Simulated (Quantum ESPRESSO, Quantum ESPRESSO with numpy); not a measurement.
# Strain and the band edges of KNaF2 (invented, alpha-NaFeO2 type)

What does a small strain do to the gap and valleys of KNaF2 (invented, alpha-NaFeO2 type)? The cell was relaxed beforehand at this level; its volume lies 4.9 % under that of the starting entry.

Method: DFT PBEsol, scalar-relativistic, plane waves, GBRV ultrasoft pseudopotentials, in Quantum ESPRESSO 7.5.

Most raw output is cut from this account.

**1. Set-up**

It takes space group R-3m (No. 166, trigonal). The conventional cell has a = 3.502 Å, b = 3.502 Å, c = 17.404 Å, α = 90.00°, β = 90.00°, γ = 120.00°. Nearest to Na lie 6 F at 2.39 Å. Nearest to K lie 6 F at 2.59 Å. F has 3 Na at 2.39 Å and 3 K at 2.59 Å nearest. Farther neighbours and most contacts between anions are not listed.

**2. Ground state**

The self-consistent density of the unstrained cell, on which its band runs build.

The input, scf.in:

```
 &control
    calculation='scf',
    prefix='x',
    outdir='./tmp',
    pseudo_dir='./pseudo',
    tprnfor=.true.,
    tstress=.true.,
 /
 &system
    ibrav=0,
    nat=4,
    ntyp=3,
    ecutwfc=45.0,
    ecutrho=270.0,
    occupations='fixed',
    nbnd=18,
 /
 &electrons
    conv_thr=1.0d-12,
    mixing_beta=0.7,
    electron_maxstep=100,
 /
ATOMIC_SPECIES
 Na     22.9898  Na.upf
 K      39.0983  K.upf
 F      18.9984  F.upf
CELL_PARAMETERS angstrom
     1.750965022    1.010920127    5.801331318
    -1.750965022    1.010920127    5.801331318
     0.000000000   -2.021840254    5.801331318
ATOMIC_POSITIONS crystal
 Na     0.000000000   0.000000000   0.000000000
 K      0.500000000   0.500000000   0.500000000
 F      0.259784752   0.259784752   0.259784752
 F      0.740215248   0.740215248   0.740215248
K_POINTS automatic
 6 6 6 0 0 0
```

Launch:

```console
> OMP_NUM_THREADS=1 mpirun -n 4 pw.x -nk 4 -in scf.in > scf.out
```

Wall time 16 s (4 MPI ranks of Intel Xeon Platinum 8375C at 2.90GHz (Ice Lake), shared host); peak memory 0.12 GiB.

This step gave:

```yaml
free_energy: -3395.7382 eV
energy_per_atom: -848.9346 eV
volume_per_atom: 15.40 Å³
pressure: -0.07667 GPa
gap_on_the_ground_state_mesh: 6.066 eV
```

At this level the gap is 6.07 eV on the k-mesh of the self-consistent run, which can miss the band edges.

**3. Effective masses**

Central differences along 13 directions give the curvature at each extremum. Two step lengths are used, which the caption names.

The input, bands.in:

```
 &control
  verbosity = 'high'
    calculation='bands',
    prefix='x',
    outdir='./tmp',
    pseudo_dir='./pseudo',
 /
 &system
  nbnd = 26
    ibrav=0,
    nat=4,
    ntyp=3,
    ecutwfc=45.0,
    ecutrho=270.0,
    occupations='fixed',
 /
 &electrons
  diago_full_acc = .true.
  diago_thr_init = 1.0d-9
    conv_thr=1.0d-12,
    mixing_beta=0.7,
    electron_maxstep=100,
 /
ATOMIC_SPECIES
 Na     22.9898  Na.upf
 K      39.0983  K.upf
 F      18.9984  F.upf
CELL_PARAMETERS angstrom
     1.750965022    1.010920127    5.801331318
    -1.750965022    1.010920127    5.801331318
     0.000000000   -2.021840254    5.801331318
ATOMIC_POSITIONS crystal
 Na     0.000000000   0.000000000   0.000000000
 K      0.500000000   0.500000000   0.500000000
 F      0.259784752   0.259784752   0.259784752
 F      0.740215248   0.740215248   0.740215248
K_POINTS crystal
 159
   0.000000000  0.000000000  0.000000000 1
   0.002229398 -0.002229398  0.000000000 1
   0.001287143  0.001287143 -0.002574287 1
   0.007386484  0.007386484  0.007386484 1
   0.002486570 -0.000666274 -0.001820296 1
   0.000666274 -0.002486570  0.001820296 1
   0.006799456  0.003646611  0.005223033 1
  -0.003646611 -0.006799456 -0.005223033 1
      [... 151 more points cut here ...]
```

Launch:

```console
> OMP_NUM_THREADS=1 mpirun -n 4 pw.x -nk 4 -in bands.in > bands.out
```

It took 53 s on 4 MPI ranks; peak memory 0.09 GiB; 3.5 min of CPU time.

This step gave:

```
gap                             : 6.066 eV
least direct gap at the extrema : 6.066 eV
```

Principal masses from central differences at 0.008 and 0.03 1/Å; none where several bands meet, where no mass tensor could be fitted or where the gap at the point is too small for a parabola; 0.04 and 0.08 1/Å away from Γ, extrapolated to zero step, since the plane-wave count jumps with k. Band extrema:

```tsv
band	point	k1	k2	k3	valleys in the zone	degeneracy	E - E_VBM (eV)	direct gap there (eV)	m1 (m_e)	m2 (m_e)	m3 (m_e)	DOS mass of one valley (m_e)	conductivity mass (m_e)	non-parabolicity (1/eV)
conduction	Γ	0	0	0	1	1	6.066	6.066	0.533	0.535	0.557	0.541	0.541	-
valence	Γ	0	0	0	1	1	0	6.066	1.26	4.84	4.84	3.09	2.49	-
valence	(0.24,0.36,0.62)	0.2424	0.358	-0.3848	12	1	-0.1018	9.089	2.19	9.06	15.1	6.69	4.73	-
```

The refined gap is 6.066 eV, within a few meV of the value on the ground-state mesh.

**4. Ground state of the strained cell: uniform, +1 %**

Uniform scaling of the cell gives the volume potentials and the stiffness against it.

The cell differs from the one that the last finished run ended in (a 6.144 → 6.205 Å, b 6.144 → 6.205 Å, c 6.144 → 6.205 Å).

The input, relax.in:

```
 &control
    calculation='relax',
    prefix='x',
    outdir='./tmp',
    pseudo_dir='./pseudo',
    tprnfor=.true.,
    tstress=.true.,
    forc_conv_thr=1.5d-04,
    etot_conv_thr=1.0d-06,
    nstep=40,
 /
 &system
    ibrav=0,
    nat=4,
    ntyp=3,
    ecutwfc=45.0,
    ecutrho=270.0,
    occupations='fixed',
    nbnd=18,
 /
 &electrons
    conv_thr=1.0d-10,
    mixing_beta=0.7,
    electron_maxstep=100,
 /
 &ions
 /
ATOMIC_SPECIES
 Na     22.9898  Na.upf
 K      39.0983  K.upf
 F      18.9984  F.upf
CELL_PARAMETERS angstrom
     1.768474672    1.021029328    5.859344631
    -1.768474672    1.021029328    5.859344631
     0.000000000   -2.042058656    5.859344631
ATOMIC_POSITIONS crystal
 Na     0.000000000   0.000000000   0.000000000
 K      0.500000000   0.500000000   0.500000000
 F      0.259784752   0.259784752   0.259784752
 F      0.740215248   0.740215248   0.740215248
K_POINTS automatic
 6 6 6 0 0 0
```

Launch:

```console
> OMP_NUM_THREADS=1 mpirun -n 4 pw.x -nk 4 -in relax.in > relax.out
```

Wall time 61 s (4 MPI ranks); peak memory 0.18 GiB.

The steps of the relaxation:

```tsv
step	energy less that of the first step (eV)	largest force (eV/Å)
1	0.0000	0.0323
2	0.0000	0.0287
3	-0.0001	0.0250
4	-0.0001	0.0194
5	-0.0002	0.0109
6	-0.0002	0.0000
7	-0.0002	0.0000
```

First to last step the energy falls by 0.000 eV; the largest move, 0.006 Å, is that of F3 and 1 other atom alike.

**5. Strained cell: uniform, +1 %**

The levels at the band extrema in this cell.

The input, bands.in:

```
 &control
  verbosity = 'high'
    calculation='bands',
    prefix='x',
    outdir='./tmp',
    pseudo_dir='./pseudo',
 /
 &system
  nbnd = 23
    ibrav=0,
    nat=4,
    ntyp=3,
    ecutwfc=45.0,
    ecutrho=270.0,
    occupations='fixed',
 /
 &electrons
  diago_full_acc = .true.
  diago_thr_init = 1.0d-9
    conv_thr=1.0d-10,
    mixing_beta=0.7,
    electron_maxstep=100,
 /
 ATOMIC_SPECIES
 Na     22.9898  Na.upf
 K      39.0983  K.upf
 F      18.9984  F.upf
CELL_PARAMETERS angstrom
     1.768474672    1.021029328    5.859344631
    -1.768474672    1.021029328    5.859344631
     0.000000000   -2.042058656    5.859344631
ATOMIC_POSITIONS crystal
 Na     0.000000000   0.000000000   0.000000000
 K      0.500000000   0.500000000   0.500000000
 F      0.259429314   0.259429314   0.259429314
 F      0.740570686   0.740570686   0.740570686
K_POINTS crystal
 2
   0.000000000  0.000000000  0.000000000 1
   0.000000000  0.000000000  0.000000000 1
```

Launch:

```console
> OMP_NUM_THREADS=1 mpirun -n 4 pw.x -nk 4 -in bands.in > bands.out
```

It took 3.1 s on 4 MPI ranks; peak memory 0.18 GiB; 12 s of CPU time.

From the highest filled level of the list; bands 1 to 16 are filled. Levels at the listed points:

```tsv
k1	k2	k3	band 14 (eV)	band 15 (eV)	band 16 (eV)	band 17 (eV)	band 18 (eV)	band 19 (eV)
0	0	0	-0.044	-0.044	0	5.927	9.191	10.27
0	0	0	-0.044	-0.044	0	5.927	9.191	10.27
```

**6. Ground state of the strained cell: uniform, -1 %**

The same strain reversed: the difference of the two runs gives the linear term.

The cell differs from the one that the last finished run ended in (a 6.205 → 6.082 Å, b 6.205 → 6.082 Å, c 6.205 → 6.082 Å).

Edit relax.in of step 4 so:

```diff
@@ -32,5 +32,5 @@
 CELL_PARAMETERS angstrom
-     1.768474672    1.021029328    5.859344631
-    -1.768474672    1.021029328    5.859344631
-     0.000000000   -2.042058656    5.859344631
+     1.733455372    1.000810926    5.743318005
+    -1.733455372    1.000810926    5.743318005
+     0.000000000   -2.001621851    5.743318005
 ATOMIC_POSITIONS crystal
```

Launch:

```console
> OMP_NUM_THREADS=1 mpirun -n 4 pw.x -nk 4 -in relax.in > relax.out
```

Elapsed: 48 s, on 4 MPI ranks; peak memory 0.18 GiB.

The steps of the relaxation:

```tsv
step	energy less that of the first step (eV)	largest force (eV/Å)
1	0.0000	0.0357
2	0.0000	0.0312
3	-0.0001	0.0264
4	-0.0002	0.0192
5	-0.0002	0.0084
6	-0.0002	0.0000
```

The relaxed structure:

```xyz
4
Lattice="1.7335 1.0008 5.7433 -1.7335 1.0008 5.7433 0.0000 -2.0016 5.7433" Properties=species:S:1:pos:R:3 pbc="T T T"
Na    0.0000    0.0000    0.0000
K     0.0000    0.0000    8.6150
F     0.0000    0.0000    4.4821
F     0.0000    0.0000   12.7479
```

From the first step to the last the energy fell by 0.000 eV, and the largest move was 0.006 Å (F4 and 1 other atom alike).

**7. Strained cell: uniform, -1 %**

Edit bands.in of step 5 so:

```diff
@@ -28,5 +28,5 @@
 CELL_PARAMETERS angstrom
-     1.768474672    1.021029328    5.859344631
-    -1.768474672    1.021029328    5.859344631
-     0.000000000   -2.042058656    5.859344631
+     1.733455372    1.000810926    5.743318005
+    -1.733455372    1.000810926    5.743318005
+     0.000000000   -2.001621851    5.743318005
 ATOMIC_POSITIONS crystal
@@ -34,4 +34,4 @@
  K      0.500000000   0.500000000   0.500000000
- F      0.259429314   0.259429314   0.259429314
- F      0.740570686   0.740570686   0.740570686
+ F      0.260131551   0.260131551   0.260131551
+ F      0.739868449   0.739868449   0.739868449
 K_POINTS crystal
```

Launch:

```console
> OMP_NUM_THREADS=1 mpirun -n 4 pw.x -nk 4 -in bands.in > bands.out
```

The job ended after 3 s (4 MPI ranks; peak memory 0.18 GiB).

From the highest filled level of the list; bands 1 to 16 are filled. Levels at the listed points:

```tsv
k1	k2	k3	band 14 (eV)	band 15 (eV)	band 16 (eV)	band 17 (eV)	band 18 (eV)	band 19 (eV)
0	0	0	-0.0592	-0.0592	0	6.213	9.351	10.64
0	0	0	-0.0592	-0.0592	0	6.213	9.351	10.64
```

**8. Ground state of the strained cell: along x, +1 %**

A stretch along x gives the potentials and stresses for that axis.

The cell differs from the one that the last finished run ended in (a 6.082 → 6.149 Å, b 6.082 → 6.149 Å, c 6.082 → 6.144 Å, γ 33.1 → 33.4°).

Edit relax.in of step 6 so:

```diff
@@ -32,5 +32,5 @@
 CELL_PARAMETERS angstrom
-     1.733455372    1.000810926    5.743318005
-    -1.733455372    1.000810926    5.743318005
-     0.000000000   -2.001621851    5.743318005
+     1.768474672    1.010920127    5.801331318
+    -1.768474672    1.010920127    5.801331318
+     0.000000000   -2.021840254    5.801331318
 ATOMIC_POSITIONS crystal
```

Launch:

```console
> OMP_NUM_THREADS=1 mpirun -n 4 pw.x -nk 4 -in relax.in > relax.out
```

It took 1.7 min on 4 MPI ranks; peak memory 0.18 GiB.

No atom moved by 0.005 Å in the relaxation.

**9. Strained cell: along x, +1 %**

Edit bands.in of step 7 so:

```diff
@@ -28,5 +28,5 @@
 CELL_PARAMETERS angstrom
-     1.733455372    1.000810926    5.743318005
-    -1.733455372    1.000810926    5.743318005
-     0.000000000   -2.001621851    5.743318005
+     1.768474672    1.010920127    5.801331318
+    -1.768474672    1.010920127    5.801331318
+     0.000000000   -2.021840254    5.801331318
 ATOMIC_POSITIONS crystal
@@ -34,4 +34,4 @@
  K      0.500000000   0.500000000   0.500000000
- F      0.260131551   0.260131551   0.260131551
- F      0.739868449   0.739868449   0.739868449
+ F      0.259019619   0.259019619   0.260895396
+ F      0.740980381   0.740980381   0.739104604
 K_POINTS crystal
```

Launch:

```console
> OMP_NUM_THREADS=1 mpirun -n 4 pw.x -nk 4 -in bands.in > bands.out
```

Elapsed: 2.9 s, on 4 MPI ranks; peak memory 0.18 GiB.

From the highest filled level of the list; bands 1 to 16 are filled. Levels at the listed points:

```tsv
k1	k2	k3	band 14 (eV)	band 15 (eV)	band 16 (eV)	band 17 (eV)	band 18 (eV)	band 19 (eV)
0	0	0	-0.0617	-0.0511	0	6.015	9.267	10.39
0	0	0	-0.0617	-0.0511	0	6.015	9.267	10.39
```

**10. Ground state of the strained cell: along x, -1 %**

The cell differs from the one that the last finished run ended in (γ 33.4 → 32.8°; other edges change by under 0.2 %).

Edit relax.in of step 8 so:

```diff
@@ -32,4 +32,4 @@
 CELL_PARAMETERS angstrom
-     1.768474672    1.010920127    5.801331318
-    -1.768474672    1.010920127    5.801331318
+     1.733455372    1.010920127    5.801331318
+    -1.733455372    1.010920127    5.801331318
      0.000000000   -2.021840254    5.801331318
```

Launch:

```console
> OMP_NUM_THREADS=1 mpirun -n 4 pw.x -nk 4 -in relax.in > relax.out
```

Run time: 2.1 min. Hardware: 4 MPI ranks; peak memory 0.18 GiB; 8.4 min of CPU time.

No atom moved by 0.005 Å in the relaxation.

**11. Strained cell: along x, -1 %**

Edit bands.in of step 9 so:

```diff
@@ -28,4 +28,4 @@
 CELL_PARAMETERS angstrom
-     1.768474672    1.010920127    5.801331318
-    -1.768474672    1.010920127    5.801331318
+     1.733455372    1.010920127    5.801331318
+    -1.733455372    1.010920127    5.801331318
      0.000000000   -2.021840254    5.801331318
@@ -34,4 +34,4 @@
  K      0.500000000   0.500000000   0.500000000
- F      0.259019619   0.259019619   0.260895396
- F      0.740980381   0.740980381   0.739104604
+ F      0.260581634   0.260581634   0.258553223
+ F      0.739418366   0.739418366   0.741446777
 K_POINTS crystal
```

Launch:

```console
> OMP_NUM_THREADS=1 mpirun -n 4 pw.x -nk 4 -in bands.in > bands.out
```

It took 2.9 s on 4 MPI ranks; peak memory 0.18 GiB.

From the highest filled level of the list; bands 1 to 16 are filled. Levels at the listed points:

```tsv
k1	k2	k3	band 14 (eV)	band 15 (eV)	band 16 (eV)	band 17 (eV)	band 18 (eV)	band 19 (eV)
0	0	0	-0.0517	-0.0402	0	6.118	9.277	10.51
0	0	0	-0.0517	-0.0402	0	6.118	9.277	10.51
```

**12. Ground state of the strained cell: along z, +1 %**

A stretch along z gives the potentials and stresses for that axis.

The cell differs from the one that the last finished run ended in (a 6.139 → 6.198 Å, b 6.139 → 6.198 Å, c 6.144 → 6.198 Å, α 33.0 → 32.8°, β 33.0 → 32.8°).

Edit relax.in of step 10 so:

```diff
@@ -32,5 +32,5 @@
 CELL_PARAMETERS angstrom
-     1.733455372    1.010920127    5.801331318
-    -1.733455372    1.010920127    5.801331318
-     0.000000000   -2.021840254    5.801331318
+     1.750965022    1.010920127    5.859344631
+    -1.750965022    1.010920127    5.859344631
+     0.000000000   -2.021840254    5.859344631
 ATOMIC_POSITIONS crystal
```

Launch:

```console
> OMP_NUM_THREADS=1 mpirun -n 4 pw.x -nk 4 -in relax.in > relax.out
```

Wall time 55 s (4 MPI ranks); peak memory 0.18 GiB.

**13. Strained cell: along z, +1 %**

Edit bands.in of step 11 so:

```diff
@@ -28,5 +28,5 @@
 CELL_PARAMETERS angstrom
-     1.733455372    1.010920127    5.801331318
-    -1.733455372    1.010920127    5.801331318
-     0.000000000   -2.021840254    5.801331318
+     1.750965022    1.010920127    5.859344631
+    -1.750965022    1.010920127    5.859344631
+     0.000000000   -2.021840254    5.859344631
 ATOMIC_POSITIONS crystal
@@ -34,4 +34,4 @@
  K      0.500000000   0.500000000   0.500000000
- F      0.260581634   0.260581634   0.258553223
- F      0.739418366   0.739418366   0.741446777
+ F      0.259614860   0.259614860   0.259614860
+ F      0.740385140   0.740385140   0.740385140
 K_POINTS crystal
```

Launch:

```console
> OMP_NUM_THREADS=1 mpirun -n 4 pw.x -nk 4 -in bands.in > bands.out
```

Run time: 3.1 s. Hardware: 4 MPI ranks; peak memory 0.18 GiB; 12 s of CPU time.

From the highest filled level of the list; bands 1 to 16 are filled. Levels at the listed points:

```tsv
k1	k2	k3	band 14 (eV)	band 15 (eV)	band 16 (eV)	band 17 (eV)	band 18 (eV)	band 19 (eV)
0	0	0	-0.0327	-0.0327	0	6.028	9.208	10.38
0	0	0	-0.0327	-0.0327	0	6.028	9.208	10.38
```

**14. Ground state of the strained cell: along z, -1 %**

The opposite sign, so that central differences cancel the even orders.

The cell differs from the one that the last finished run ended in (a 6.198 → 6.089 Å, b 6.198 → 6.089 Å, c 6.198 → 6.089 Å, α 32.8 → 33.4°, β 32.8 → 33.4°, γ 32.8 → 33.4°).

Edit relax.in of step 12 so:

```diff
@@ -32,5 +32,5 @@
 CELL_PARAMETERS angstrom
-     1.750965022    1.010920127    5.859344631
-    -1.750965022    1.010920127    5.859344631
-     0.000000000   -2.021840254    5.859344631
+     1.750965022    1.010920127    5.743318005
+    -1.750965022    1.010920127    5.743318005
+     0.000000000   -2.021840254    5.743318005
 ATOMIC_POSITIONS crystal
```

Launch:

```console
> OMP_NUM_THREADS=1 mpirun -n 4 pw.x -nk 4 -in relax.in > relax.out
```

Elapsed: 48 s, on 4 MPI ranks; peak memory 0.18 GiB.

**15. Strained cell: along z, -1 %**

Edit bands.in of step 13 so:

```diff
@@ -28,5 +28,5 @@
 CELL_PARAMETERS angstrom
-     1.750965022    1.010920127    5.859344631
-    -1.750965022    1.010920127    5.859344631
-     0.000000000   -2.021840254    5.859344631
+     1.750965022    1.010920127    5.743318005
+    -1.750965022    1.010920127    5.743318005
+     0.000000000   -2.021840254    5.743318005
 ATOMIC_POSITIONS crystal
@@ -34,4 +34,4 @@
  K      0.500000000   0.500000000   0.500000000
- F      0.259614860   0.259614860   0.259614860
- F      0.740385140   0.740385140   0.740385140
+ F      0.259949848   0.259949848   0.259949848
+ F      0.740050152   0.740050152   0.740050152
 K_POINTS crystal
```

Launch:

```console
> OMP_NUM_THREADS=1 mpirun -n 4 pw.x -nk 4 -in bands.in > bands.out
```

Elapsed: 2.9 s, on 4 MPI ranks; peak memory 0.18 GiB.

From the highest filled level of the list; bands 1 to 16 are filled. Levels at the listed points:

```tsv
k1	k2	k3	band 14 (eV)	band 15 (eV)	band 16 (eV)	band 17 (eV)	band 18 (eV)	band 19 (eV)
0	0	0	-0.0695	-0.0695	0	6.105	9.336	10.52
0	0	0	-0.0695	-0.0695	0	6.105	9.336	10.52
```

**16. Deformation potentials**

Levels of different cells share no zero. Differences between bands need none; single edges are taken against the potential at the nuclei and a deep semicore band.

This step: DFT PBEsol, scalar-relativistic, plane waves, GBRV ultrasoft pseudopotentials (Quantum ESPRESSO with numpy post-processing).

Numbers from this step:

```
modulus for uniform scaling (Voigt)     : 39.2 GPa
conduction volume potential             : -1.194 eV, from the deepest semicore band
valence volume potential                : 3.566 eV, from the deepest semicore band
longitudinal constants                  : 63.7, 63.7, 68.6 GPa, along x, y and z of the run's Cartesian frame, ions relaxed
bulk modulus                            : 39 GPa
volume deformation potential of the gap : -4.761 eV, dE_gap/dlnV
```

Central differences at +-0.01; hydro per unit volume strain; mean over a degenerate set; potential at the nuclei: smooth potential under a Gaussian of 0.2 Å, mean over atoms; neither reference gives absolute potentials; axial rows are left out, since a level close to the edge can cross it under strain. Deformation, by row:

```tsv
strain	band	point	kx (Å⁻¹)	ky (Å⁻¹)	kz (Å⁻¹)	dE/d(strain), from the electrostatic potential at the nuclei (eV)	the same from the deepest semicore band (eV)	lowest branch less the mean (eV)	highest branch less the mean (eV)
hydro	conduction	Γ	0	0	0	-3.385	-1.194	-	-
hydro	valence	Γ	0	0	0	1.376	3.566	-	-
```

One per cent more volume, by uniform scaling, moves the gap of 6.07 eV by -48 meV.

**17. Results**

```json
{"modulus for uniform scaling (Voigt)": "39.2 GPa", "conduction volume potential": "-1.194 eV, from the deepest semicore band", "valence volume potential": "3.566 eV, from the deepest semicore band", "longitudinal constants": "63.7, 63.7, 68.6 GPa, along x, y and z of the run's Cartesian frame, ions relaxed", "bulk modulus": "39 GPa", "volume deformation potential of the gap": "-4.761 eV, dE_gap/dlnV"}
```

In words: The gap changes by -4.76 eV per unit of uniform volume strain; no pressure coefficient is given, since the simple scheme used here fails for monoclinic and triclinic cells, for very soft cells and where levels near the edge can cross. Uniform shrinking of the cell opens the gap. Differences between bands need no reference. Shifts of a single edge depend on the reference, and neither one used here is absolute. The structure was built on a prototype and is not known to exist; its stability against other structures was not tested.

[Launcher and loader lines and one remark on files are left out of these logs.]

[Logs are printed without paths, hosts, clocks, repeated set-up lines and the standing remarks that a program may print on its own settings, such as how far it seeks lower states.]

[Hosts, paths, dates, database ids (printed as entryN), source tags and the programs' standing remarks are cut or masked in the printed files.]
